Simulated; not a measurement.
**CdTe (111), zinc blende: a film clamped to its substrate**

A thin film takes the in-plane lattice of its substrate and is free along the normal. How do the free axis and the stress follow the misfit? The strained cell has c along the film normal; unstrained it is a = 4.5889 Å, b = 4.5889 Å, c = 11.2404 Å, α = 90.00°, β = 90.00°, γ = 120.00°, with 6 atoms.

Calculated with an electronic-structure code, PBEsol, PAW files of the set soft_1, cutoff 600 eV, Fermi–Dirac smearing 0.02 eV, k-mesh 7×7×3, no spin polarisation, no spin-orbit coupling.

Relaxed positions at 0 %:

```
atom       x       y       z
  Te  0.0000  0.0000  0.7500
  Te  0.3333  0.6667  0.0833
  Te  0.6667  0.3333  0.4167
  Cd  0.0000  0.0000  0.0000
  Cd  0.3333  0.6667  0.3333
  Cd  0.6667  0.3333  0.6667
```

```csv
ε∥ (%),a (Å),c (Å),ε⊥ (%),"σ (GPa, tension positive)"
−3,4.4512,11.5229,2.513,−2.31
−2,4.4971,11.4257,1.648,−1.52
−1,4.5430,11.3324,0.818,−0.75
0,4.5889,11.2404,0.000,0.00
2,4.6807,11.0556,−1.644,1.38
3,4.7266,10.9679,−2.425,2.03
```

**Question.** A film of this kind shows the reflection with d = c/12 at 2θ = 112.066° (Cu Kα1, λ = 1.5406 Å). What are its in-plane strain and stress?

Least squares with y = y0 + y1 ε + y2 ε² (ε in %) gives ε⊥ = −0.011 + (−0.8230) ε + (0.0056) ε² and σ = −0.01 + (0.724) ε + (−0.015) ε² GPa. The linear terms put the ratio of free to applied strain at −0.823 and the biaxial modulus at 72 GPa.

Bragg's law gives c = 12λ/(2 sin θ) = 11.1455 Å, so ε⊥ = −0.845 %. Solving the quadratic for the root near zero gives ε∥ = 1.02 % and σ = 0.72 GPa. The run was made at +1 % and its stress is 0.70 GPa.

The negative ε² term means that the crystal stiffens in compression and softens in tension.

Measured cost of this study's runs, whether or not they are used above (PBEsol, CdTe, cutoff 600 eV), all on 4 threads of Arm Neoverse V2, shared host:

| run | atoms | k-mesh | runs | wall time |
| --- | --- | --- | --- | --- |
| cell relaxation | 2 | 7×7×7 | 1 | 4 s |
| cell relaxation and bands | 6 | 7×7×3 | 7 | 41 to 60 s each |

[Logs are printed without paths, hosts, clocks, repeated set-up lines and the standing remarks that a program may print on its own settings, such as how far it seeks lower states.]
